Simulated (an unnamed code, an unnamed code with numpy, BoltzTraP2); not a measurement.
# Band extrema and thermoelectric coefficients of CsKH2 (invented, alpha-NaFeO2 type), part 3 of 4

How do electrons and holes move in CsKH2 (invented, alpha-NaFeO2 type)? Find the band edges, their curvature and the transport coefficients against doping.

unnamed code; DFT LDA, scalar-relativistic, plane waves, PAW.

So far, gap on the ground-state mesh (eV): step 2 (a first look on a coarse mesh) 2.06; step 3 (relaxation) 2.08; step 4 (tighter thresholds) 2.08; step 5 (bands over the whole zone) 2.08.

## 7. Boltzmann transport at constant relaxation time

Boltzmann transport with one relaxation time: doping only moves the chemical potential, and τ drops out of the Seebeck and Hall coefficients.

This step: DFT LDA, scalar-relativistic, plane waves, PAW (unnamed code with numpy post-processing).

Numbers from this step:

```
hole density-of-states mass at 300 K     : 0.785 m_e, all valleys
electron density-of-states mass at 300 K : 1.06 m_e, all valleys; rough where light
gap used                                 : 1.981 eV
```

Rigid bands, constant relaxation time; rows that the mesh does not resolve are left out; y agrees with x. Transport, by row, the first 40 of 48 rows:

```
T (K)  doping (cm^-3, + holes)  mu - E_VBM (eV)  S x (uV/K)  S z (uV/K)  sigma/tau x (1/(Ω m s))  sigma/tau z (1/(Ω m s))  kappa_e/tau x (W/(m K s))  kappa_e/tau z (W/(m K s))  S² sigma/tau x (W/(m K² s))  S² sigma/tau z (W/(m K² s))  R_H, B along z (cm³/C)  Lorenz number (1e-8 V²/K²)  conductivity mass (m_e)  minority/majority carriers  mean S with tau ~ 1/DOS (uV/K)
  300                 -1.00e21            2.276       -39.7       -37.3                  5.88e19                  3.35e19                    4.21e14                    2.36e14                      9.24e10                      4.67e10                -0.00623                        2.38                     0.56                    1.00e-40                           -19.8
  300                 -3.00e20            2.124       -75.5       -78.5                  1.91e19                  1.07e19                    1.31e14                    7.39e13                      1.09e11                      6.61e10                 -0.0208                        2.29                    0.519                    1.20e-37                           -41.6
  300                 -1.00e20            2.045      -130.2      -131.5                  6.65e18                  3.65e18                    4.22e13                    2.38e13                      1.13e11                      6.31e10                 -0.0624                        2.13                    0.499                    7.60e-36                           -88.7
  300                 -3.00e19            1.993      -215.9      -215.6                  2.02e18                  1.12e18                    1.19e13                    6.70e12                      9.44e10                      5.18e10                  -0.208                        1.97                    0.491                    1.90e-34                          -170.3
  300                 -1.00e19            1.958      -305.1      -304.2                  6.77e17                  3.74e17                    3.86e12                    2.17e12                      6.30e10                      3.46e10                  -0.624                        1.91                    0.489                    2.20e-33                          -257.3
  300                 -3.00e18            1.925      -406.8      -405.8                  2.03e17                  1.12e17                    1.15e12                    6.45e11                      3.36e10                      1.85e10                   -2.08                        1.89                    0.489                    2.70e-32                          -358.1
  300                 -1.00e18            1.896        -501      -499.9                  6.78e16                  3.75e16                    3.81e11                    2.14e11                      1.70e10                       9.37e9                   -6.24                        1.88                    0.489                    2.50e-31                          -451.9
  300                 -1.00e17            1.836      -699.1        -698                  6.78e15                  3.75e15                    3.80e10                    2.14e10                       3.31e9                       1.83e9                   -62.4                        1.88                    0.489                    2.50e-29                          -649.9
  300                  1.00e17           0.1334       671.9       660.5                  2.44e15                  7.11e15                    1.81e10                    4.12e10                       1.10e9                       3.10e9                    62.2                        2.15                    0.706                    2.50e-29                           603.1
  300                  1.00e18           0.0734       474.1       462.6                  2.43e16                  7.10e16                    1.81e11                    4.13e11                       5.47e9                      1.52e10                    6.22                        2.16                    0.706                    2.50e-31                           405.3
  300                  3.00e18            0.044       380.9         369                  7.29e16                  2.13e17                    5.48e11                    1.24e12                      1.06e10                      2.90e10                    2.07                        2.18                    0.708                    2.60e-32                             312
  300                  1.00e19           0.0095       282.4       269.1                  2.42e17                  7.03e17                    1.87e12                    4.19e12                      1.93e10                      5.09e10                   0.621                        2.23                    0.713                    2.10e-33                           212.8
  300                  3.00e19           -0.028       202.4       184.8                  7.17e17                  2.06e18                    5.98e12                    1.29e13                      2.94e10                      7.03e10                   0.207                        2.37                    0.726                    1.60e-34                           129.3
  300                  1.00e20          -0.0852       147.2       113.4                  2.36e18                  6.26e18                    2.26e13                    4.40e13                      5.11e10                      8.05e10                  0.0613                        2.71                     0.77                    5.30e-36                            49.8
  300                  3.00e20           -0.152       133.2        83.6                  7.47e18                  1.47e19                    6.21e13                    1.09e14                      1.33e11                      1.02e11                  0.0197                        2.63                    0.856                    1.30e-37                            -4.3
  300                  1.00e21          -0.2347        84.9        60.8                  2.60e19                  3.33e19                    1.75e14                    2.34e14                      1.87e11                      1.23e11                 0.00558                        2.28                    0.992                    1.60e-39                            16.6
  600                 -1.00e21            2.266       -77.4       -70.7                  5.81e19                  3.24e19                    7.95e14                    4.10e14                      3.48e11                      1.62e11                -0.00623                        2.24                    0.569                    6.50e-21                           -39.8
  600                 -3.00e20            2.105      -137.7      -138.2                  1.86e19                  1.05e19                    2.39e14                    1.29e14                      3.53e11                      2.01e11                 -0.0208                        2.12                    0.531                    4.90e-19                           -88.1
  600                 -1.00e20            2.012      -212.7      -214.4                  6.40e18                  3.57e18                    7.81e13                    4.29e13                      2.90e11                      1.64e11                 -0.0625                        2.03                    0.516                    8.80e-18                          -157.5
  600                 -3.00e19            1.936      -308.5        -310                  1.94e18                  1.08e18                    2.30e13                    1.27e13                      1.85e11                      1.04e11                  -0.208                        1.97                     0.51                    1.30e-16                          -251.2
  600                 -1.00e19            1.875      -400.8      -402.2                  6.50e17                  3.61e17                    7.63e12                    4.23e12                      1.04e11                      5.85e10                  -0.625                        1.95                    0.509                    1.30e-15                          -342.9
  600                 -3.00e18            1.811      -503.7        -505                  1.95e17                  1.08e17                    2.28e12                    1.27e12                      4.95e10                      2.77e10                   -2.08                        1.95                    0.508                    1.40e-14                          -445.6
  600                 -1.00e18            1.754      -598.1      -599.4                  6.51e16                  3.62e16                    7.60e11                    4.22e11                      2.33e10                      1.30e10                   -6.25                        1.95                    0.508                    1.30e-13                          -539.9
  600                 -1.00e17            1.634      -796.4      -797.7                  6.51e15                  3.62e15                    7.60e10                    4.22e10                       4.13e9                       2.30e9                   -62.5                        1.94                    0.508                    1.30e-11                          -738.2
  600                  1.00e17           0.3389       855.7       794.9                  2.41e15                  5.25e15                    4.40e10                    6.93e10                       1.77e9                       3.32e9                    59.5                         2.6                    0.839                    1.30e-11                           702.6
  600                  1.00e18           0.2197       657.6       596.8                  2.41e16                  5.24e16                    4.40e11                    6.93e11                      1.04e10                      1.87e10                    5.95                         2.6                    0.839                    1.30e-13                           504.3
  600                  3.00e18           0.1625       563.5       502.6                  7.24e16                  1.57e17                    1.32e12                    2.07e12                      2.30e10                      3.97e10                    1.98                         2.6                     0.84                    1.40e-14                           410.1
  600                  1.00e19            0.099         462       400.8                  2.41e17                  5.19e17                    4.37e12                    6.88e12                      5.15e10                      8.33e10                   0.594                         2.6                    0.844                    1.30e-15                           307.7
  600                  3.00e19           0.0389       373.3       311.5                  7.24e17                  1.52e18                    1.29e13                    2.03e13                      1.01e11                      1.47e11                   0.198                        2.59                    0.855                    1.30e-16                           216.7
  600                  1.00e20          -0.0333       286.2       224.1                  2.42e18                  4.69e18                    4.02e13                    6.37e13                      1.98e11                      2.36e11                  0.0587                        2.52                    0.888                    9.80e-18                           124.4
  600                  3.00e20          -0.1092       218.5       162.7                  7.29e18                  1.20e19                    1.04e14                    1.62e14                      3.48e11                      3.17e11                  0.0192                        2.33                    0.956                    7.50e-19                            56.5
  600                  1.00e21          -0.2083       145.7       112.3                  2.37e19                  2.99e19                    2.84e14                    3.83e14                      5.04e11                      3.77e11                  0.0056                        2.05                     1.09                    3.30e-20                            24.3
  900                 -1.00e21            2.249      -111.2         -98                  5.71e19                  3.08e19                    1.11e15                    5.16e14                      7.06e11                      2.95e11                -0.00623                         2.1                    0.583                    5.20e-14                             -61
  900                 -3.00e20            2.073      -185.4        -180                  1.81e19                  1.01e19                    3.36e14                    1.65e14                      6.23e11                      3.26e11                 -0.0208                        2.01                    0.548                    1.70e-12                            -127
  900                 -1.00e20             1.96      -268.4      -265.1                  6.17e18                  3.43e18                    1.11e14                    5.56e13                      4.45e11                      2.41e11                 -0.0626                        1.96                    0.536                    2.10e-11                          -206.4
  900                 -3.00e19            1.856      -367.6      -364.9                  1.87e18                  1.04e18                    3.32e13                    1.67e13                      2.52e11                      1.38e11                  -0.209                        1.94                    0.531                    2.70e-10                          -304.2
  900                 -1.00e19            1.768      -460.9      -458.4                  6.24e17                  3.47e17                    1.11e13                    5.58e12                      1.33e11                      7.29e10                  -0.626                        1.93                     0.53                     2.60e-9                          -397.1
  900                 -3.00e18            1.673      -564.2      -561.7                  1.88e17                  1.04e17                    3.31e12                    1.67e12                      5.97e10                      3.29e10                   -2.09                        1.93                    0.529                     2.90e-8                          -500.2
  900                 -1.00e18            1.588      -658.7      -656.2                  6.25e16                  3.47e16                    1.10e12                    5.58e11                      2.71e10                      1.50e10                   -6.26                        1.92                    0.529                     2.60e-7                          -594.7
  900                 -1.00e17            1.409        -857      -854.5                  6.25e15                  3.48e15                    1.11e11                    5.64e10                       4.59e9                       2.54e9                   -62.6                        1.93                    0.529                     2.60e-5                            -793
```

Mean of the diagonal. The Seebeck coefficient by p-type doping:

```
p-type doping (cm^-3)  300 K (μV/K)  600 K (μV/K)  900 K (μV/K)
               1.0e17           668           835           929
               1.0e18           470           637           731
               3.0e18           377           543           636
               1.0e19           278           442           533
               3.0e19           196           353           440
               1.0e20           136           266           342
               3.0e20           117           200           259
               1.0e21          76.9           135           176
```

The density of states by energy, zero at the valence-band maximum; read off at these points:

```
energy (eV)  density of states (states/eV/cell)
      -1.50                               0.668
      -1.40                               0.904
      -1.30                                1.88
      -1.20                                3.51
      -1.10                                4.14
      -1.00                                3.31
      -0.90                                2.60
      -0.80                                2.39
      -0.70                                2.59
      -0.60                                3.87
      -0.56                                5.81
      -0.50                                4.71
      -0.40                                3.15
      -0.30                                1.79
      -0.20                               0.886
      -0.10                               0.153
       0.00                               0.014
       0.10                                   0
       0.20                                   0
       0.30                                   0
       0.40                                   0
       0.50                                   0
       0.60                                   0
       0.70                                   0
       0.80                                   0
       0.90                                   0
       1.00                                   0
       1.10                                   0
       1.20                                   0
       1.30                                   0
       1.40                                   0
       1.50                                   0
       1.60                                   0
       1.70                                   0
       1.80                                   0
       1.90                                   0
       2.00                               0.097
       2.10                               0.264
       2.20                               0.468
       2.30                               0.608
       2.40                               0.778
       2.50                               0.975
       2.60                                1.17
       2.70                                1.26
       2.80                                1.36
       2.90                                1.54
       3.00                                1.82
       3.10                                2.00
       3.20                                1.99
       3.26                                2.13
       3.30                                2.07
       3.40                                1.74
```

Settings: bands on 18×18×18 points, 3239 star functions (5 a point), sums on 120×120×120; no shift of the gap.

The thermal density-of-states mass of electrons, 1.1 mₑ, agrees with 1.0 mₑ from the curvature and the valley count.

Wall times in the study that this comes from, which may hold more runs than are used here (unnamed code, LDA, CsKH2, 4 atoms, cutoff 420 eV), all on 2 threads of Arm Neoverse V2, shared host:

| run | k-mesh | dense mesh | runs | wall time |
| --- | --- | --- | --- | --- |
| SCF | 6×6×6 | – | 1 | 1.1 s |
| cell relaxation | 9×9×9 | – | 3 | 8.5 to 21 s each |
| SCF, dense-mesh levels and bands, from a saved state | 9×9×9 | 18×18×18 | 1 | 16 s |
| SCF and states at listed k-points, from a saved state | 9×9×9 | – | 1 | 8.2 s |

(Part 3 of 4 ends here.)

[Launcher and loader lines and one remark on files are left out of these logs.]

[Logs are printed without paths, hosts, clocks, repeated set-up lines and the standing remarks that a program may print on its own settings, such as how far it seeks lower states.]

[Hosts, paths, dates, database ids (printed as entryN), source tags and the programs' standing remarks are cut or masked in the printed files.]
